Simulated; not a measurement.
## The TiSi2P4 monolayer between two gates

Wanted: Fermi level and gate voltage of the TiSi2P4 monolayer as it is charged.

Method: plane-wave DFT, PBE-D3(BJ), built-in PAW.

## 1. Set-up

The cell holds 7 atoms: 4 P, 2 Si and 1 Ti. Cell: a = 3.480 Å, b = 3.480 Å, c = 47.951 Å, α = 90.0°, β = 90.0°, γ = 120.0°. Vacuum lies along c.

As a file:

```cif
data_structure
_symmetry_space_group_name_H-M 'P 1'
_symmetry_Int_Tables_number 1
_cell_length_a 3.4800
_cell_length_b 3.4800
_cell_length_c 47.9505
_cell_angle_alpha 90.000
_cell_angle_beta 90.000
_cell_angle_gamma 120.000
_cell_volume 502.90
loop_
_atom_site_label
_atom_site_type_symbol
_atom_site_fract_x
_atom_site_fract_y
_atom_site_fract_z
_atom_site_occupancy
P1 P 0.00000 0.00000 0.41188 1
Si2 Si 0.33333 0.66667 0.42532 1
P3 P 0.33333 0.66667 0.46933 1
Ti4 Ti 0.00000 0.00000 0.50000 1
P5 P 0.33333 0.66667 0.53067 1
Si6 Si 0.33333 0.66667 0.57468 1
P7 P 0.00000 0.00000 0.58812 1
```

## 2. Relaxing the slab

The starting cell is a guess, so the in-plane lattice and the atoms are relaxed first, with the slab cut off from its images along the normal.

File input.yaml:

```yaml
crystal:
  lattice:
    - [3.48, 0.0, 0.0]
    - [-1.74, 3.0137684052, 0.0]
    - [0.0, 0.0, 47.9505076789]
  atoms:
    - { symbol: P, position: [0.0, 0.0, 0.4118830218] }
    - { symbol: Si, position: [0.3333333333, 0.6666666667, 0.4253226655] }
    - { symbol: P, position: [0.3333333333, 0.6666666667, 0.4693263706] }
    - { symbol: Ti, position: [0.0, 0.0, 0.5] }
    - { symbol: P, position: [0.3333333333, 0.6666666667, 0.5306736294] }
    - { symbol: Si, position: [0.3333333333, 0.6666666667, 0.5746773345] }
    - { symbol: P, position: [0.0, 0.0, 0.5881169782] }
  periodic: [true, true, false]
kpoints:
  mp_grid: { grid: [12, 12, 1] }
hamiltonian:
  xc: pbe
  dispersion: d3bj
scf:
  occupations: { method: fermi_dirac, width: 0.05 }
  convergence: { dr2_threshold: 1.0e-09 }
relax:
  f_tol: 0.004
  max_steps: 90
  cell: {}
output:
  write_potential: true
  write_density: true
  volumetric_format: npy
```

Command:

```sh
$ dft run input.yaml --threads 4 --pin off --max-ram 12288MiB --backend cpu --events-out ev --progress --plain --runs-dir out
```

Numbers of over 12 decimals in the logs are rounded to 6 here.

The program printed:

```text
Warning: relax.cell: scf.convergence.dr2_threshold = 1e-9 eV is looser than the 2.05627596295e-10 eV advised for a relaxation that steers and ends on the stress (1e-10 eV for each atom of the cell: 7, times the square of relax.cell.stress_2d_tol = 0.05 N/m over 18.5 Å (the atoms' height at the walk's start and 5 Å past either face), 2.710e-2 GPa, over a crystal's default 0.05). What an SCF threshold leaves in a stress goes as its square root, and in the free energy as the threshold itself, and one threshold admits the most on a small cell: [figures from the program's tests cut] Set scf.convergence.dr2_threshold to 2.05627596295e-10 eV or tighter. [rest of the remark cut]
Engine: dft, aarch64-unknown-linux-gnu
Pseudopotentials: kind: paw
Pseudopotential: P, paw, valence charge 5, recommended cutoff 420 eV (normal), P.paw
Pseudopotential: Si, paw, valence charge 4, recommended cutoff 420 eV (normal), Si.paw
Pseudopotential: Ti, paw, valence charge 12, recommended cutoff 420 eV (normal), Ti.paw
Functional definition: PBE
  parameter kappa = 0.804
  parameter beta = 0.066725
  exchange = pbe_x(kappa = kappa, mu = beta*pi^2/3)
  correlation = pbe_c(beta = beta)
Crystal: 7 atoms, lattice volume = 502.901 Å³
Basis set: ecut = 420 eV, 9815 PW (Γ), exchange–correlation on 48×48×648 points (8 copies of the dense FFT grid, shifted against one another)
Bands: 27, of which v1, the nominal top of the filled ones, is band 20 counted from 1 (19 counted from 0)
Symmetry: 12 space group operations
Space group: P-6m2 (ITA 187), of the structure as read, at distance tolerance 8.0e-5 Å
k-points: 19 of 144 (time reversal used)
Non-local potential: P, projectors of the file, l = 0: 2, l = 1: 2, l = 2: 2
Non-local potential: Si, projectors of the file, l = 0: 2, l = 1: 2, l = 2: 2
Non-local potential: Ti, projectors of the file, l = 0: 3, l = 1: 2, l = 2: 3, l = 3: 1
PAW form: soft (Blöchl's): semilocal exchange-correlation on the pseudo side does not see the compensation charge
PAW one-centre angular grid: P, 110 points (default); XC on 64 Gauss nodes
PAW one-centre angular grid: Si, 110 points (default); XC on 64 Gauss nodes
PAW one-centre angular grid: Ti, 590 points (default); XC on 64 Gauss nodes
Initial density: superposition of atomic densities (neutral atoms: chi_scale 0, normalization atom), corrected by the library's trained network
Initial wavefunctions: pseudopotential atomic-orbital guess
Functional: x = pbe(κ = 0.804, μ = 0.219515), c = pbe(β = 0.066725)
SCF iter   1: F=—  HF=-6797.104490 eV  |F-HF|=—  |Δ(HF+E_count)|=         —  Δρ=3.36e-3  dr2=8.64e-2  ethr=1.77e-3  ⟨swp⟩=15.5  Hψ=4688  notcnv=0  defer=1
preconditioner: auto → LDOS  [metal: Δε(μ)=0.110 eV  Ē_g=7.830 eV  σ=0.050 eV  W_gap=0.43  n_scr=26 (ndim 8)  ℏωp=9.4 eV  f_vac=0.733  D(μ)=0.85/eV (n_scr^D=8)  β→1.0]
SCF iter   2: F=—  HF=-6797.128344 eV  |F-HF|=—  |Δ(HF+E_count)|=   2.39e-2  Δρ=2.52e-3  dr2=3.53e-1  ethr=2.16e-4  ⟨swp⟩=4.9  Hψ=1386  notcnv=0  defer=17  recentre
SCF iter   3: F=—  HF=-6797.098340 eV  |F-HF|=—  |Δ(HF+E_count)|=   3.00e-2  Δρ=1.44e-3  dr2=1.96e-2  ethr=2.16e-4  ⟨swp⟩=4.1  Hψ=972  notcnv=0  defer=17
SCF iter   4: F=—  HF=-6797.097859 eV  |F-HF|=—  |Δ(HF+E_count)|=   4.81e-4  Δρ=2.91e-4  dr2=8.22e-4  ethr=4.89e-5  ⟨swp⟩=2.1  Hψ=881  notcnv=0  defer=17
SCF iter   5: F=—  HF=-6797.097757 eV  |F-HF|=—  |Δ(HF+E_count)|=   1.03e-4  Δρ=5.65e-5  dr2=3.24e-5  ethr=2.06e-6  ⟨swp⟩=3.3  Hψ=1074  notcnv=0  defer=17
SCF iter   6: F=—  HF=-6797.097900 eV  |F-HF|=—  |Δ(HF+E_count)|=   1.44e-4  Δρ=3.08e-5  dr2=1.22e-5  ethr=8.10e-8  ⟨swp⟩=3.4  Hψ=1117  notcnv=0  defer=17
SCF iter   7: F=—  HF=-6797.097906 eV  |F-HF|=—  |Δ(HF+E_count)|=   5.31e-6  Δρ=1.11e-5  dr2=7.95e-7  ethr=3.05e-8  ⟨swp⟩=2.3  Hψ=780  notcnv=0  defer=17
SCF iter   8: F=—  HF=-6797.098005 eV  |F-HF|=—  |Δ(HF+E_count)|=   9.93e-5  Δρ=3.79e-6  dr2=1.03e-7  ethr=1.99e-9  ⟨swp⟩=3.4  Hψ=1063  notcnv=0  defer=17
SCF iter   9: F=—  HF=-6797.098005 eV  |F-HF|=—  |Δ(HF+E_count)|=   2.95e-7  Δρ=1.16e-6  dr2=7.38e-9  ethr=2.58e-10  ⟨swp⟩=3.4  Hψ=1089  notcnv=0  defer=17
SCF iter  10: F=-6797.098005 eV  HF=-6797.098005 eV  |F-HF|=2.80e-9  |Δ(HF+E_count)|=   5.13e-8  Δρ=2.48e-7  dr2=2.64e-10  ethr=2.50e-12  ⟨swp⟩=13.3  Hψ=4560  notcnv=0
SCF 1 converged in 10 iterations: F = -6797.098005 eV  dr2 = 2.64e-10
  greatest PAW one-centre occupation: 0.999 electrons in one spin orbital (limit 2), on the Ti atom at site 3 (counted from 0), in its partial waves of l = 0
relax step   1: F+E_penalty+E_count = -6797.09800534 eV  Δ(F+E_penalty+E_count) = +0.000e0 eV  max|allowed force component| = 3.556e0 eV/Å  Δτ_max = 0.0000 Å  P = +14.022 N/m  Ω = 502.901 Å³  fix = [c, alpha, beta]  reactions: c +0.000 N/m  (10 SCF iters, accepted)
Crystal: 7 atoms, lattice volume = 507.978 Å³
Basis set: ecut = 420 eV, 9911 PW (Γ), exchange–correlation on 48×48×648 points (8 copies of the dense FFT grid, shifted against one another)
Initial density: handed on by an earlier stage of this run
Initial wavefunctions: those handed on with the density
iter 1 solved again at ethr=9.05e-4 eV; its pass at ethr=3.10e-3 eV (dr2=3.62e-1 eV) is discarded
SCF iter   1: F=—  HF=-6798.575813 eV  |F-HF|=—  |Δ(HF+E_count)|=         —  Δρ=5.69e-3  dr2=3.48e-1  ethr=9.05e-4  ⟨swp⟩=1.7  Hψ=4761  notcnv=0
preconditioner: auto → LDOS  [metal: Δε(μ)=0.085 eV  Ē_g=7.680 eV  σ=0.050 eV  W_gap=0.40  n_scr=26 (ndim 8)  ℏωp=9.3 eV  f_vac=0.726  D(μ)=0.66/eV (n_scr^D=6)  β→1.0]
SCF iter   2: F=—  HF=-6798.811385 eV  |F-HF|=—  |Δ(HF+E_count)|=   2.36e-1  Δρ=8.02e-3  dr2=1.62e0  ethr=8.69e-4  ⟨swp⟩=6.1  Hψ=1649  notcnv=0  recentre
SCF iter   3: F=—  HF=-6798.520426 eV  |F-HF|=—  |Δ(HF+E_count)|=   2.91e-1  Δρ=2.20e-3  dr2=7.72e-2  ethr=8.69e-4  ⟨swp⟩=4.9  Hψ=1411  notcnv=0  defer=21
SCF iter   4: F=—  HF=-6798.509488 eV  |F-HF|=—  |Δ(HF+E_count)|=   1.09e-2  Δρ=8.13e-4  dr2=1.54e-2  ethr=1.93e-4  ⟨swp⟩=3.9  Hψ=1015  notcnv=0  defer=21
SCF iter   5: F=—  HF=-6798.508018 eV  |F-HF|=—  |Δ(HF+E_count)|=   1.47e-3  Δρ=1.65e-4  dr2=1.18e-4  ethr=3.84e-5  ⟨swp⟩=2.6  Hψ=847  notcnv=0  defer=21
SCF iter   6: F=—  HF=-6798.508096 eV  |F-HF|=—  |Δ(HF+E_count)|=   7.88e-5  Δρ=5.44e-5  dr2=2.46e-5  ethr=2.95e-7  ⟨swp⟩=3.3  Hψ=1124  notcnv=0  defer=21
SCF iter   7: F=—  HF=-6798.508269 eV  |F-HF|=—  |Δ(HF+E_count)|=   1.73e-4  Δρ=1.61e-5  dr2=5.28e-6  ethr=6.14e-8  ⟨swp⟩=3.0  Hψ=984  notcnv=0  defer=21
SCF iter   8: F=—  HF=-6798.508268 eV  |F-HF|=—  |Δ(HF+E_count)|=   5.34e-7  Δρ=4.67e-6  dr2=2.60e-7  ethr=1.32e-8  ⟨swp⟩=2.8  Hψ=907  notcnv=0  defer=21
[...]
SCF iter   8: F=—  HF=-6798.802770 eV  |F-HF|=—  |Δ(HF+E_count)|=   2.84e-7  Δρ=1.93e-6  dr2=1.55e-8  ethr=3.90e-10  ⟨swp⟩=3.2  Hψ=1098  notcnv=0  defer=27
SCF iter   9: F=—  HF=-6798.802771 eV  |F-HF|=—  |Δ(HF+E_count)|=   6.81e-8  Δρ=6.54e-7  dr2=3.31e-9  ethr=3.87e-11  ⟨swp⟩=3.1  Hψ=1102  notcnv=0  defer=27
SCF iter  10: F=-6798.802771 eV  HF=-6798.802771 eV  |F-HF|=2.35e-9  |Δ(HF+E_count)|=   5.78e-9  Δρ=1.49e-7  dr2=1.36e-10  ethr=2.50e-12  ⟨swp⟩=11.4  Hψ=4035  notcnv=0
SCF 3 converged in 10 iterations: F = -6798.802771 eV  dr2 = 1.36e-10
relax step   3: F+E_penalty+E_count = -6798.80277055 eV  Δ(F+E_penalty+E_count) = -2.944e-1 eV  max|allowed force component| = 5.288e-1 eV/Å  Δτ_max = 0.1946 Å  P = +1.399 N/m  Ω = 506.893 Å³  energy of the carried Pulay correction = -1.448e-4 eV  fix = [c, alpha, beta]  reactions: c +0.000 N/m  (10 SCF iters, accepted)
[...]
relax step   4: F+E_penalty+E_count = -6798.83449145 eV  Δ(F+E_penalty+E_count) = -3.172e-2 eV  max|allowed force component| = 1.366e-1 eV/Å  Δτ_max = 0.0710 Å  P = -0.222 N/m  Ω = 510.283 Å³  energy of the carried Pulay correction = -2.670e-4 eV  fix = [c, alpha, beta]  reactions: c -0.000 N/m  (11 SCF iters, accepted)
[...]
relax step   5: F+E_penalty+E_count = -6798.83564884 eV  Δ(F+E_penalty+E_count) = -1.157e-3 eV  max|allowed force component| = 3.559e-2 eV/Å  Δτ_max = 0.0070 Å  P = -0.009 N/m  Ω = 509.876 Å³  energy of the carried Pulay correction = -2.524e-4 eV  fix = [c, alpha, beta]  reactions: c -0.000 N/m  (9 SCF iters, accepted)
[...]
relax step   6: F+E_penalty+E_count = -6798.83571269 eV  Δ(F+E_penalty+E_count) = -6.385e-5 eV  max|allowed force component| = 1.197e-3 eV/Å  Δτ_max = 0.0018 Å  P = +0.028 N/m  Ω = 509.932 Å³  energy of the carried Pulay correction = -2.544e-4 eV  fix = [c, alpha, beta]  reactions: c +0.000 N/m  (7 SCF iters, accepted)
Initial wavefunctions: pseudopotential atomic-orbital guess (no wavefunctions were taken with the density)
iter 1 solved again at ethr=7.96e-7 eV; its pass at ethr=3.10e-3 eV (dr2=3.18e-4 eV) is discarded
SCF iter   1: F=—  HF=-6798.835423 eV  |F-HF|=—  |Δ(HF+E_count)|=         —  Δρ=2.50e-5  dr2=1.37e-7  ethr=7.96e-7  ⟨swp⟩=5.2  Hψ=6262  notcnv=0
eigensolver tolerance schedule: the retry pair's looser diagonalisation over-reported the residual by 2331.20 of it (diagonalisation noise at 1.49 of the residual, at the tolerance the schedule requests for it); recorded, not acted on — ethr = c·dr2/N_el stays at c = 1.0e-1
preconditioner: auto → LDOS  [metal: Δε(μ)=0.089 eV  Ē_g=7.478 eV  σ=0.050 eV  W_gap=0.36  n_scr=26 (ndim 8)  ℏωp=9.3 eV  f_vac=0.718  D(μ)=0.96/eV (n_scr^D=8)  β→1.0]
SCF iter   2: F=—  HF=-6798.835974 eV  |F-HF|=—  |Δ(HF+E_count)|=   5.51e-4  Δρ=4.63e-6  dr2=2.82e-7  ethr=3.41e-10  ⟨swp⟩=5.5  Hψ=1884  notcnv=0
SCF iter   3: F=—  HF=-6798.835974 eV  |F-HF|=—  |Δ(HF+E_count)|=   4.83e-8  Δρ=1.96e-6  dr2=1.22e-7  ethr=3.41e-10  ⟨swp⟩=2.5  Hψ=903  notcnv=0
SCF iter   4: F=—  HF=-6798.835973 eV  |F-HF|=—  |Δ(HF+E_count)|=   1.11e-6  Δρ=8.27e-7  dr2=1.22e-8  ethr=3.04e-10  ⟨swp⟩=3.0  Hψ=877  notcnv=0
SCF iter   5: F=—  HF=-6798.835974 eV  |F-HF|=—  |Δ(HF+E_count)|=   8.87e-7  Δρ=2.92e-7  dr2=1.38e-9  ethr=3.05e-11  ⟨swp⟩=2.5  Hψ=828  notcnv=0
SCF iter   6: F=-6798.835974 eV  HF=-6798.835974 eV  |F-HF|=4.17e-8  |Δ(HF+E_count)|=   1.65e-7  Δρ=1.26e-7  dr2=1.09e-10  ethr=2.50e-12  ⟨swp⟩=14.5  Hψ=4524  notcnv=0
SCF 7 converged in 6 iterations: F = -6798.835974 eV  dr2 = 1.09e-10
relax step   7: F+E_penalty+E_count = -6798.83597441 eV  Δ(F+E_penalty+E_count) = -2.617e-4 eV  max|allowed force component| = 1.240e-3 eV/Å  Δτ_max = 0.0000 Å  P = +0.031 N/m  Ω = 509.932 Å³  fix = [c, alpha, beta]  reactions: c +0.000 N/m  stress off target by 3.14e-2 N/m on what of the cell is left free  SCF on the basis re-selected at this cell (its energy is not comparable with the rows above)  (6 SCF iters)
basis re-selected at this cell: Δ(F+E_penalty+E_count) = -2.617e-4 eV, ΔP = +0.003 N/m vs the last step (what re-selecting the basis moved, of the pressure what is left beyond the Pulay correction that the steps carried, after the strain that the cell walked since its last selection, with what the two solves' SCF thresholds leave and, on support functions, any second-order correction that the steps lacked; it is no m [...]
WARN: The input density's exchange-correlation potential varies sharply where the density is thin. Do not read a vacuum level from v_tot or v_xc, or from such a field of the output density. On a cell that repeats whose density bears no net charge and no dipole along the vacuum's axis use v_es (v_loc + v_h of the components); under efield.dipole_correction with no amplitude use v_es + v_field, which holds any external [...]
SCF converged after 6 iterations
Free energy (F): -6798.835974 eV
Harris-Foulkes:  -6798.835974 eV  (|F-HF|=4.17e-8)
Internal energy: -6798.827957 eV  (E = F + TS)
E sigma→0 (E₀):  -6798.831966 eV
Entropy (-TS):   -0.008017 eV (-1.145 meV/atom)
Fermi energy:    -5.555980 eV
--- Per-component energies (eV) ---
  E_band       = -692.841276
  E_kinetic    = 638.601535
  E_local      = -118104.236155  (includes V_loc(G=0)·N_el)
  E_nonlocal   = 194.909507
  E_hartree    = 58622.231347
  E_xc         = -455.782794
  E_vxc        = -460.995398  (∫ρ·V_xc dr)
  E_paw        = -4350.440113  (= ΣΔE_a)
  E_vpaw       = -205.582503  (= ΣTr[D̂ρ^β])
  E_aug_tail   = 0.000142  (compensation charges beyond the density's cutoff)
  E_ewald      = 56658.267192
  E_disp       = -2.378617  (pairwise vdW)
  E_smearing   = -0.008017  (= −TS)
  E_closure    = -0.000000  (closes the sum)
  Σ components = -6798.835974   (vs F -6798.835974, Δ=0.00e0)
--- Forces (eV/Å), atoms counted from 1 ---
  atom   1  P      0.00000000    -0.00000000     0.00124030
  atom   2  Si     0.00000000     0.00000000     0.00021227
  atom   3  P      0.00000000    -0.00000000    -0.00086825
  atom   4  Ti     0.00000000    -0.00000000     0.00000000
  atom   5  P     -0.00000000    -0.00000000     0.00086825
  atom   6  Si     0.00000000     0.00000000    -0.00021227
  atom   7  P      0.00000000    -0.00000000    -0.00124030
  max |Σ_I F_I| component: 5.27e-16 eV/Å
--- 2D stress c σ (N/m, compression-positive) ---
        0.031371      -0.000000       0.000000
        0.000000       0.031371       0.000000
        0.000000       0.000000       0.000000
  P = ½ c Tr σ = 0.0314 N/m
--- Band table (eV; the first three rows and the last of 19) ---
  k-point 0: bands = [... 16 lower, -6.3658, -6.3401, -5.5316, -5.5316, -4.7461, -2.7346, -2.7346, -2.5427, ... 3 higher]
  k-point 1: bands = [... 16 lower, -6.4812, -6.3525, -5.6794, -5.6443, -4.7264, -2.9176, -2.7790, -2.5603, ... 3 higher]
  k-point 2: bands = [... 16 lower, -6.4963, -6.4918, -6.1023, -5.9192, -4.8344, -3.1956, -3.1922, -2.5505, ... 3 higher]
  k-point 18: bands = [... 16 lower, -8.0508, -8.0492, -6.8010, -6.1476, -4.4869, -3.7283, -3.5434, -3.4268, ... 3 higher]
  the weakly bound empty levels are not read free of the cell's end (no_gap_told)
--- Relaxed structure (6 steps of the walk, 6 accepted, 1 SCFs on fresh bases) ---
  F+E_penalty+E_count = -6798.83597441 eV   max|allowed force component| = 1.240e-3 eV/Å   (the final SCF, on the basis selected at the relaxed cell)
  cell:  # Å, volume = 509.9320 Å³
    - [3.504243, 0.0, 0.0]
    - [-1.752121, 3.034763, 0.0]
    - [0.0, 0.0, 47.9505076789]
  atoms:
    - { symbol: P, position: [1.0573552618554978e-17, -5.1357255561990634e-17, 0.402636] }
    - { symbol: Si, position: [0.333333, 0.666667, 0.423714] }
    - { symbol: P, position: [0.333333, 0.666667, 0.470327] }
    - { symbol: Ti, position: [1.057355261855499e-17, -5.1357255561990634e-17, 0.5] }
    - { symbol: P, position: [0.333333, 0.666667, 0.529673] }
    - { symbol: Si, position: [0.333333, 0.666667, 0.576286] }
    - { symbol: P, position: [1.0573552618554978e-17, -5.1357255561990634e-17, 0.597364] }
```

Wall time 59 s (4 threads of Arm Neoverse V1, shared host); peak memory 1 GiB; 3.8 min of CPU time.

Relaxation path:

```csv
step,energy less that of the first step (eV),largest force component (eV/Å),volume (Å³)
1,0.0000,3.5559,502.90
2,-1.4104,1.6113,507.98
3,-1.7048,0.5288,506.89
4,-1.7365,0.1366,510.28
5,-1.7376,0.0356,509.88
6,-1.7377,0.0012,509.93
7*,-1.7380,0.0012,509.93
```

Relaxation steps marked * repeat the geometry before them on a plane-wave basis chosen anew for their cell, so energy and pressure can jump there.

Forces are held to the 12 operations that the run works with; a distortion that breaks them can't arise in this run.

```csv
cell as run,before,after,change
a (Å),3.480,3.504,+0.7 %
b (Å),3.480,3.504,+0.7 %
```

The atoms that moved most (Å, along periodic axes as changes of fractional coordinates times the final cell, across vacuum about the mean position):

```csv
atom,dx,dy,dz,length
P7,0.000,0.000,0.443,0.443
P1,0.000,0.000,-0.443,0.443
Si6,0.000,0.000,0.077,0.077
Si2,0.000,0.000,-0.077,0.077
P3,0.000,0.000,0.048,0.048
P5,0.000,0.000,-0.048,0.048
```

This step gave:

- energy at zero smearing: -6798.8320 eV

The lattice constant a goes from 3.480 to 3.504 Å.

(Continued in part 2 of 4.)

[Logs are printed without paths, hosts, clocks, repeated set-up lines and the standing remarks that a program may print on its own settings, such as how far it seeks lower states.]

[Hosts, paths, dates, database ids (printed as entryN), source tags and the programs' standing remarks are cut or masked in the printed files.]

[Maps of the electrostatic potential energy from the program leave out the sawtooth potential of an applied field or a dipole correction, so their vacuum need not be flat; planar profiles and work functions include it.]
